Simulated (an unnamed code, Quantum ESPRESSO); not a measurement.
# Mo(110), 5 layers against a metal electrode, part 5 of 6

How does the Fermi level of Mo(110), 5 layers move as charge is added against a counter-electrode?

Quantum ESPRESSO 7.5; plane-wave DFT, LDA, GBRV ultrasoft pseudopotentials; geometry by the unnamed code with PAW datasets.

So far. Step 8 (Self-consistent run: charge 0.0421 e): The electrode's potential over the Fermi level goes from 6.530 to 8.276 eV, the far face's from 4.969 to 4.964 eV. Step 8 (Self-consistent run: charge 0.0421 e): Gauss's law asks for a slope of 180.95 q/A = 1.086 eV/Å in the gap; the run gives 1.094.

**10. Ground state: constant Fermi level -5.5 eV**

GC-SCF turns the question round: the Fermi level is set (gcscf_mu, against the electrode) and the charge is found.

mu0.in

```
&control
  prefix = 'mu0'
  outdir = './out'
  pseudo_dir = './pseudo'
  calculation = 'scf'
  tprnfor = .true.
/
&system
  ibrav = 0
  nat = 5
  ntyp = 1
  ecutwfc = 40
  ecutrho = 200
  occupations = 'smearing'
  smearing = 'mv'
  degauss = 0.02
  assume_isolated = 'esm'
  esm_bc = 'bc3'
  lgcscf = .true.
  gcscf_mu = -5.5
  gcscf_conv_thr = 0.001
/
&electrons
  conv_thr = 1e-09
  mixing_beta = 0.2
  electron_maxstep = 160
  mixing_mode = 'TF'
  diagonalization = 'rmm-davidson'
  diago_rmm_conv = .false.
  diago_full_acc = .true.
/
ATOMIC_SPECIES
  Mo  95.9500  mo_lda_v1.uspp.F.UPF
CELL_PARAMETERS angstrom
  2.22738636070000 -1.57500000000000 0.00000000000000
  2.22738636070000 1.57500000000000 0.00000000000000
  0.00000000000000 0.00000000000000 23.90954544300000
ATOMIC_POSITIONS crystal
  Mo  0.000000000000 0.000000000000 -0.080577011617
  Mo  0.500000000000 0.500000000000 0.012581863683
  Mo  0.000000000000 0.000000000000 0.105740738883
  Mo  0.500000000000 0.500000000000 0.200045298716
  Mo  0.000000000000 -0.000000000000 0.289698511309
K_POINTS automatic
  10 10 1 0 0 0
```

Run with:

```sh
$ OMP_NUM_THREADS=1 mpirun -n 4 pw.x -nk 4 -in mu0.in > mu0.out
```

The log of the run:

```text
[banner, memory and clock lines left out]
Program PWSCF v.7.5 starts
[citation notice left out]

[...]
Message from routine iosys:
[...]
Message from routine setup:
[...]
bravais-lattice index     =            0
     lattice parameter (alat)  =       5.1551  a.u.
     unit-cell volume          =    1132.0720 (a.u.)^3
     number of atoms/cell      =            5
     number of atomic types    =            1
     number of electrons       =        70.00
     number of Kohn-Sham states=           42
     kinetic-energy cutoff     =      40.0000  Ry
     charge density cutoff     =     200.0000  Ry
     scf convergence threshold =      1.0E-09
     mixing beta               =       0.2000
     number of iterations used =            8  TF        mixing
     Exchange-correlation= SLA  PZ   NOGX NOGC
                           (   1   1   0   0   0   0   0)

     Effective Screening Medium Method
     Boundary Conditions: Vacuum-Slab-Metal
     total charge in unit cell        =   0.0000
     grid points for fit at edges     =        4

     >>>>> Grand-Canonical SCF is activated <<<<<
     Initial Total Charge  =     0.000000 e
     Target Fermi Energy   =    -5.500000 eV
     Thr. of Fermi Energy  =     0.001000 eV
     Wave-shift of Kerker  =     0.400000 bohr^-1
     Wave-shift of Hartree =     1.500000 bohr^-1
     Mixing Rate of Fermi  =     0.050000

[...]
PseudoPot. # 1 for Mo read from file:
     ./pseudo/mo_lda_v1.uspp.F.UPF
     Pseudo is Ultrasoft + core correction, Zval = 14.0
     Generated by new atomic code, or converted to UPF format
     Using radial grid of  889 points,  6 beta functions with:
                l(1) =   0
                l(2) =   0
                l(3) =   1
                l(4) =   1
                l(5) =   2
                l(6) =   2
     Q(r) pseudized with  6 coefficients,  rinner =    1.000   1.000   1.000
                                                       1.000   1.000

     atomic species   valence    mass     pseudopotential
     Mo               14.00    95.95000     Mo( 1.00)

      4 Sym. Ops. (no inversion) found

[...]
number of k points=    31  Marzari-Vanderbilt smearing, width (Ry)=  0.0200
[...]
Dense  grid:    54173 G-vectors     FFT dimensions: (  24,  24, 216)

     Smooth grid:    38619 G-vectors     FFT dimensions: (  24,  24, 192)

     Check: negative core charge=   -0.000001

     Initial potential from superposition of free atoms

     starting charge      69.9957, renormalised to      70.0000

     negative rho (up, down):  3.606E-03 0.000E+00
     Starting wfcs are   65 randomized atomic wfcs

     Self-consistent Calculation

     iteration #  1     ecut=    40.00 Ry     beta= 0.20
     Davidson diagonalization with overlap
     ethr =  1.00E-05,  avg # of iterations = 23.1

     negative rho (up, down):  3.423E-03 0.000E+00

     total energy              =    -697.30998370 Ry
     estimated scf accuracy    <       0.16137515 Ry

     total charge of GC-SCF    =      -0.01392475 e
     the Fermi energy          =      -8.40533174 eV
                        (error :       2.90533174 eV)

     iteration #  2     ecut=    40.00 Ry     beta= 0.20
[...]
negative rho (up, down):  3.409E-03 0.000E+00

[...]
total energy              =    -697.28990510 Ry
     estimated scf accuracy    <       0.17880702 Ry

     total charge of GC-SCF    =      -0.01398312 e
     the Fermi energy          =      -5.51907026 eV
                        (error :       0.01907026 eV)

     iteration #  3     ecut=    40.00 Ry     beta= 0.20
     RMM-DIIS diagonalization
     c_bands:  4 eigenvalues not converged
     c_bands:  4 eigenvalues not converged
     c_bands:  2 eigenvalues not converged
     c_bands:  2 eigenvalues not converged
     c_bands:  2 eigenvalues not converged
     c_bands:  2 eigenvalues not converged
     c_bands:  3 eigenvalues not converged
     c_bands:  2 eigenvalues not converged
[...]
negative rho (up, down):  3.360E-03 0.000E+00

[...]
total energy              =    -697.31250911 Ry
     estimated scf accuracy    <       0.10268178 Ry

     total charge of GC-SCF    =      -0.01582148 e
     the Fermi energy          =      -6.25228853 eV
                        (error :       0.75228853 eV)

     iteration #  4     ecut=    40.00 Ry     beta= 0.20
     RMM-DIIS diagonalization
     c_bands:  2 eigenvalues not converged
     c_bands:  1 eigenvalues not converged
     c_bands:  1 eigenvalues not converged
[...]
negative rho (up, down):  3.253E-03 0.000E+00

[...]
total energy              =    -697.19885046 Ry
     estimated scf accuracy    <       0.08039695 Ry

     total charge of GC-SCF    =      -0.01827844 e
     the Fermi energy          =      -5.36533502 eV
                        (error :       0.13466498 eV)

     iteration #  5     ecut=    40.00 Ry     beta= 0.20
[...]
negative rho (up, down):  3.177E-03 0.000E+00

[...]
total energy              =    -697.25466840 Ry
     estimated scf accuracy    <       0.10445363 Ry

     total charge of GC-SCF    =      -0.01580034 e
     the Fermi energy          =      -5.45281966 eV
                        (error :       0.04718034 eV)

     iteration #  6     ecut=    40.00 Ry     beta= 0.20
     RMM-DIIS diagonalization
     c_bands:  3 eigenvalues not converged
     c_bands:  3 eigenvalues not converged
     c_bands:  2 eigenvalues not converged
     c_bands:  1 eigenvalues not converged
     c_bands:  4 eigenvalues not converged
     c_bands:  1 eigenvalues not converged
     c_bands:  2 eigenvalues not converged
[...]
negative rho (up, down):  3.106E-03 0.000E+00

[...]
total energy              =    -697.29357346 Ry
     estimated scf accuracy    <       0.00554170 Ry

     total charge of GC-SCF    =      -0.01288559 e
     the Fermi energy          =      -5.06245750 eV
                        (error :       0.43754250 eV)

[...]
iteration # 34     ecut=    40.00 Ry     beta= 0.20
     RMM-DIIS diagonalization
[...]
negative rho (up, down):  4.275E-03 0.000E+00

[...]
total energy              =    -697.27424762 Ry
     estimated scf accuracy    <          3.4E-09 Ry

     total charge of GC-SCF    =       0.00814275 e
     the Fermi energy          =      -5.49894055 eV
                        (error :       0.00105945 eV)

     iteration # 35     ecut=    40.00 Ry     beta= 0.20
[...]
c_bands:  1 eigenvalues not converged
[...]
negative rho (up, down):  4.290E-03 0.000E+00

[...]
total energy              =    -697.27394432 Ry
     estimated scf accuracy    <          2.0E-09 Ry

     total charge of GC-SCF    =       0.00816800 e
     the Fermi energy          =      -5.49930092 eV
                        (error :       0.00069908 eV)

     iteration # 36     ecut=    40.00 Ry     beta= 0.20
     RMM-DIIS diagonalization
[...]
negative rho (up, down):  4.303E-03 0.000E+00

[...]
total energy              =    -697.27372223 Ry
     estimated scf accuracy    <          1.1E-09 Ry

     total charge of GC-SCF    =       0.00819115 e
     the Fermi energy          =      -5.49954670 eV
                        (error :       0.00045330 eV)

     iteration # 37     ecut=    40.00 Ry     beta= 0.20
     RMM-DIIS diagonalization
[...]
negative rho (up, down):  4.323E-03 0.000E+00

[...]
End of self-consistent calculation

          k = 0.0000 0.0000 0.0000 (  4779 PWs)   bands (ev):

   -66.7051 -66.6434 -66.5239 -66.3634 -66.3385 -41.3291 -41.0670 -40.6458
   -40.4444 -40.3424 -40.2762 -40.1482 -40.0811 -40.0762 -40.0727 -40.0461
   -39.9299 -39.9046 -39.7967 -39.7885 -12.4666 -11.5537 -10.8011 -10.5217
   -10.4023  -8.8555  -8.4799  -7.8493  -7.2816  -7.1051  -7.0101  -6.9384
    -6.8157  -6.6044  -6.3720  -5.7147  -5.0979  -4.4432  -4.2994  -4.1848
    -4.1528  -4.1047

          k = 0.0612 0.0866 0.0000 (  4808 PWs)   bands (ev):

   -66.6875 -66.6287 -66.5138 -66.3526 -66.3286 -41.2935 -41.0571 -40.6913
   -40.4874 -40.3702 -40.3282 -40.1517 -40.1300 -40.1258 -40.1072 -40.0834
   -39.9804 -39.9492 -39.8380 -39.8289 -12.1504 -11.2577 -10.5000 -10.2176
   -10.0914  -8.7696  -8.4194  -7.8067  -7.4375  -7.2775  -7.1653  -7.0628
    -6.8354  -6.6437  -6.2514  -5.7214  -5.2756  -5.1111  -4.5933  -4.5081
    -4.1987  -4.1772

[...]
the Fermi energy is    -5.4997 ev

!    total energy              =    -697.27363772 Ry
     estimated scf accuracy    <          6.4E-10 Ry

!    total charge of GC-SCF    =       0.00825412 e
     smearing contrib. (-TS)   =      -0.00140690 Ry
     internal energy E=F+TS    =    -697.27223082 Ry

     The total energy is F=E-TS. E is the sum of the following terms:
     one-electron contribution =  -70733.32741184 Ry
     hartree contribution      =   35341.31568538 Ry
     xc contribution           =     -95.79232124 Ry
     ewald contribution        =   34790.53515354 Ry
     pot.stat. contrib. (-muN) =      -0.00333666 Ry

     convergence has been achieved in  37 iterations

     negative rho (up, down):  4.323E-03 0.000E+00

     Forces acting on atoms (cartesian axes, Ry/au):

     atom    1 type  1   force =     0.00000000    0.00000000    0.04206033
     atom    2 type  1   force =     0.00000000    0.00000000   -0.02554562
     atom    3 type  1   force =     0.00000000    0.00000000    0.00453343
     atom    4 type  1   force =     0.00000000    0.00000000    0.00312043
     atom    5 type  1   force =     0.00000000    0.00000000   -0.02468451

     Total force =     0.055329     Total SCF correction =     0.000122

[...]
```

Hardware: 4 MPI ranks of Arm Neoverse V1, shared host.

Read from the output:

- Fermi energy: -5.500 eV
- charge found by GC-SCF: 0.008254 e
- vacuum line at the lower end of the cell, over the Fermi level: 4.965 eV
- slope of the potential above: 0.2170 eV/Å
- vacuum line at the upper end of the cell, over the Fermi level: 5.502 eV

Electrostatic potential energy of an electron; zero at the Fermi level. Table of potential energy, planar mean by z:

```
z (Å)  potential energy, planar mean (eV)
-11.5                                4.96
-11.0                                4.96
-10.5                                4.96
-10.0                                4.96
 -9.5                                4.96
 -9.0                                4.96
 -8.5                                4.96
 -8.0                                4.96
 -7.5                                4.96
 -7.0                                4.96
 -6.5                                4.96
 -6.0                                4.96
 -5.5                                4.95
 -5.0                                4.92
 -4.5                                4.82
 -4.0                                4.49
 -3.5                                3.41
 -3.0                              0.0153
 -2.5                               -13.1
 -2.0                               -33.3
 -1.5                               -20.0
 -1.0                               -2.80
 -0.5                               -5.22
  0.0                               -26.5
  0.5                               -30.4
  1.0                               -8.30
  1.5                               -2.29
  2.0                               -15.4
  2.5                               -33.9
  3.0                               -18.1
  3.5                               -2.53
  4.0                               -5.78
  4.5                               -27.1
  5.0                               -29.9
  5.5                               -7.71
  6.0                               -3.40
  6.5                               -20.1
  7.0                               -33.2
  7.5                               -13.1
  8.0                             -0.0550
  8.5                                3.34
  9.0                                4.44
  9.5                                4.86
 10.0                                5.05
 10.5                                5.18
 11.0                                5.29
 11.5                                5.40
```

Gauss's law asks for a slope of 180.95 q/A = 0.213 eV/Å in the gap; the run gives 0.217.

**11. Ground state: constant Fermi level -6.0 eV**

mu1.in is the input of step 10 with these lines changed:

```diff
@@ -1,3 +1,3 @@
 &control
-  prefix = 'mu0'
+  prefix = 'mu1'
   outdir = './out'
@@ -19,3 +19,3 @@
   lgcscf = .true.
-  gcscf_mu = -5.5
+  gcscf_mu = -6.0
   gcscf_conv_thr = 0.001
```

Run with:

```sh
$ OMP_NUM_THREADS=1 mpirun -n 4 pw.x -nk 4 -in mu1.in > mu1.out
```

The log of the run:

```text
[banner, memory and clock lines left out]
Program PWSCF v.7.5 starts
[...]
Message from routine iosys:
[...]
Message from routine setup:
[...]
number of electrons       =        70.00
     number of Kohn-Sham states=           42
     kinetic-energy cutoff     =      40.0000  Ry
     charge density cutoff     =     200.0000  Ry
[...]
number of k points=    31  Marzari-Vanderbilt smearing, width (Ry)=  0.0200
[...]
Dense  grid:    54173 G-vectors     FFT dimensions: (  24,  24, 216)
[...]
negative rho (up, down):  3.606E-03 0.000E+00
     Starting wfcs are   65 randomized atomic wfcs
[...]
negative rho (up, down):  3.426E-03 0.000E+00
[...]
estimated scf accuracy    <       0.16164512 Ry
[...]
the Fermi energy          =      -8.43033174 eV
[...]
negative rho (up, down):  3.404E-03 0.000E+00
[...]
estimated scf accuracy    <       0.15049531 Ry
[...]
the Fermi energy          =      -5.94684987 eV
[...]
negative rho (up, down):  3.356E-03 0.000E+00
[...]
estimated scf accuracy    <       0.10700443 Ry
[...]
the Fermi energy          =      -6.66375173 eV
[...]
negative rho (up, down):  3.241E-03 0.000E+00
[...]
estimated scf accuracy    <       0.07785459 Ry
[...]
the Fermi energy          =      -5.74596405 eV
[...]
negative rho (up, down):  3.152E-03 0.000E+00
[...]
estimated scf accuracy    <       0.07498829 Ry
[...]
the Fermi energy          =      -5.85326130 eV
[...]
negative rho (up, down):  3.086E-03 0.000E+00
[...]
estimated scf accuracy    <       0.00270133 Ry
[...]
the Fermi energy          =      -5.56550202 eV
[...]
negative rho (up, down):  2.952E-03 0.000E+00
[...]
estimated scf accuracy    <       0.00198127 Ry
[...]
the Fermi energy          =      -5.73683801 eV
[...]
negative rho (up, down):  2.718E-03 0.000E+00
[...]
estimated scf accuracy    <       0.00077510 Ry
[...]
the Fermi energy          =      -5.85827481 eV
[...]
negative rho (up, down):  2.603E-03 0.000E+00
[...]
estimated scf accuracy    <       0.00025983 Ry
[...]
the Fermi energy          =      -5.93456831 eV
[...]
negative rho (up, down):  2.473E-03 0.000E+00
[...]
estimated scf accuracy    <       0.00018881 Ry
[...]
the Fermi energy          =      -5.90337492 eV
[...]
negative rho (up, down):  2.309E-03 0.000E+00
[...]
estimated scf accuracy    <       0.00013679 Ry
[...]
the Fermi energy          =      -5.91198909 eV
[...]
negative rho (up, down):  2.188E-03 0.000E+00
[...]
estimated scf accuracy    <       0.00007676 Ry
[...]
the Fermi energy          =      -5.93850291 eV
[...]
negative rho (up, down):  2.063E-03 0.000E+00
[...]
estimated scf accuracy    <       0.00002929 Ry
[...]
the Fermi energy          =      -5.93924767 eV
[...]
negative rho (up, down):  1.936E-03 0.000E+00
[...]
estimated scf accuracy    <       0.00005491 Ry
[...]
the Fermi energy          =      -5.94287493 eV
[...]
negative rho (up, down):  1.891E-03 0.000E+00
[...]
estimated scf accuracy    <       0.00001154 Ry
[...]
the Fermi energy          =      -5.96325169 eV
[...]
negative rho (up, down):  1.897E-03 0.000E+00
[...]
estimated scf accuracy    <       0.00001850 Ry
[...]
the Fermi energy          =      -5.97371543 eV
[...]
negative rho (up, down):  1.901E-03 0.000E+00
[...]
estimated scf accuracy    <       0.00001109 Ry
[...]
the Fermi energy          =      -5.97016812 eV
[...]
negative rho (up, down):  2.075E-03 0.000E+00
[...]
estimated scf accuracy    <       0.00000718 Ry
[...]
the Fermi energy          =      -5.96865227 eV
[...]
negative rho (up, down):  2.135E-03 0.000E+00
[...]
estimated scf accuracy    <       0.00001989 Ry
[...]
the Fermi energy          =      -5.98386175 eV
[...]
negative rho (up, down):  2.594E-03 0.000E+00
[...]
estimated scf accuracy    <       0.00000445 Ry
[...]
the Fermi energy          =      -5.98815925 eV
[...]
negative rho (up, down):  2.736E-03 0.000E+00
[...]
estimated scf accuracy    <       0.00000235 Ry
[...]
the Fermi energy          =      -5.99625459 eV
[...]
negative rho (up, down):  2.830E-03 0.000E+00
[...]
estimated scf accuracy    <       0.00000169 Ry
[...]
the Fermi energy          =      -5.99699127 eV
[...]
negative rho (up, down):  2.925E-03 0.000E+00
[...]
estimated scf accuracy    <       0.00000157 Ry
[...]
the Fermi energy          =      -5.99658112 eV
[...]
negative rho (up, down):  3.569E-03 0.000E+00
[...]
estimated scf accuracy    <       0.00000104 Ry
[...]
the Fermi energy          =      -5.99709077 eV
[...]
negative rho (up, down):  3.745E-03 0.000E+00
[...]
estimated scf accuracy    <       0.00000060 Ry
[...]
the Fermi energy          =      -6.00137729 eV
[...]
negative rho (up, down):  3.885E-03 0.000E+00
[...]
estimated scf accuracy    <       0.00000049 Ry
[...]
the Fermi energy          =      -6.00233195 eV
[...]
negative rho (up, down):  4.177E-03 0.000E+00
[...]
estimated scf accuracy    <       0.00000044 Ry
[...]
the Fermi energy          =      -6.00168795 eV
[...]
negative rho (up, down):  4.128E-03 0.000E+00
[...]
estimated scf accuracy    <       0.00000020 Ry
[...]
the Fermi energy          =      -6.00102593 eV
[...]
negative rho (up, down):  4.127E-03 0.000E+00
[...]
estimated scf accuracy    <       0.00000010 Ry
[...]
the Fermi energy          =      -5.99970486 eV
[...]
negative rho (up, down):  4.257E-03 0.000E+00
[...]
estimated scf accuracy    <       0.00000008 Ry
[...]
the Fermi energy          =      -5.99810299 eV
[...]
negative rho (up, down):  4.385E-03 0.000E+00
[...]
estimated scf accuracy    <       0.00000005 Ry
[...]
the Fermi energy          =      -5.99849076 eV
[...]
negative rho (up, down):  4.368E-03 0.000E+00
[...]
estimated scf accuracy    <       0.00000004 Ry
[...]
the Fermi energy          =      -5.99880583 eV
[...]
negative rho (up, down):  4.307E-03 0.000E+00
[...]
estimated scf accuracy    <       0.00000002 Ry
[...]
the Fermi energy          =      -5.99905812 eV
[...]
negative rho (up, down):  4.322E-03 0.000E+00
[...]
estimated scf accuracy    <          8.6E-09 Ry
[...]
the Fermi energy          =      -5.99877762 eV
[...]
negative rho (up, down):  4.362E-03 0.000E+00
[...]
estimated scf accuracy    <          6.2E-09 Ry
[...]
the Fermi energy          =      -5.99886200 eV
[...]
negative rho (up, down):  4.365E-03 0.000E+00
[...]
estimated scf accuracy    <          4.0E-09 Ry
[...]
the Fermi energy          =      -5.99927750 eV
[...]
negative rho (up, down):  4.365E-03 0.000E+00
[...]
estimated scf accuracy    <          2.1E-09 Ry
[...]
the Fermi energy          =      -5.99942216 eV
[...]
negative rho (up, down):  4.350E-03 0.000E+00
[...]
estimated scf accuracy    <          1.5E-09 Ry
[...]
the Fermi energy          =      -5.99949804 eV
[...]
negative rho (up, down):  4.359E-03 0.000E+00
[...]
the Fermi energy is    -5.9997 ev
!    total energy              =    -697.27369326 Ry
     estimated scf accuracy    <          9.5E-10 Ry
!    total charge of GC-SCF    =       0.01450369 e
     smearing contrib. (-TS)   =      -0.00140180 Ry
     internal energy E=F+TS    =    -697.27229146 Ry
[...]
one-electron contribution =  -70730.78787835 Ry
     hartree contribution      =   35338.77678142 Ry
     xc contribution           =     -95.78995206 Ry
     ewald contribution        =   34790.53515354 Ry
[...]
convergence has been achieved in  39 iterations
     negative rho (up, down):  4.359E-03 0.000E+00
[...]
Total force =     0.055484     Total SCF correction =     0.001550
[...]
```

Read from the output:

```
Fermi energy                                                   : -6.000 eV
charge found by GC-SCF                                         : 0.01450 e
vacuum line at the lower end of the cell, over the Fermi level : 4.977 eV
slope of the potential above                                   : 0.3788 eV/Å
vacuum line at the upper end of the cell, over the Fermi level : 6.002 eV
```

Gauss's law asks for a slope of 180.95 q/A = 0.374 eV/Å in the gap; the run gives 0.379.

(Continued in part 6 of 6.)

[Logs are printed without paths, hosts, clocks, repeated set-up lines and the standing remarks that a program may print on its own settings, such as how far it seeks lower states.]

[Hosts, paths, dates, database ids (printed as entryN), source tags and the programs' standing remarks are cut or masked in the printed files.]

[Maps of the electrostatic potential energy from the unnamed code leave out the sawtooth potential of an applied field or a dipole correction, so their vacuum need not be flat; planar profiles and work functions include it.]
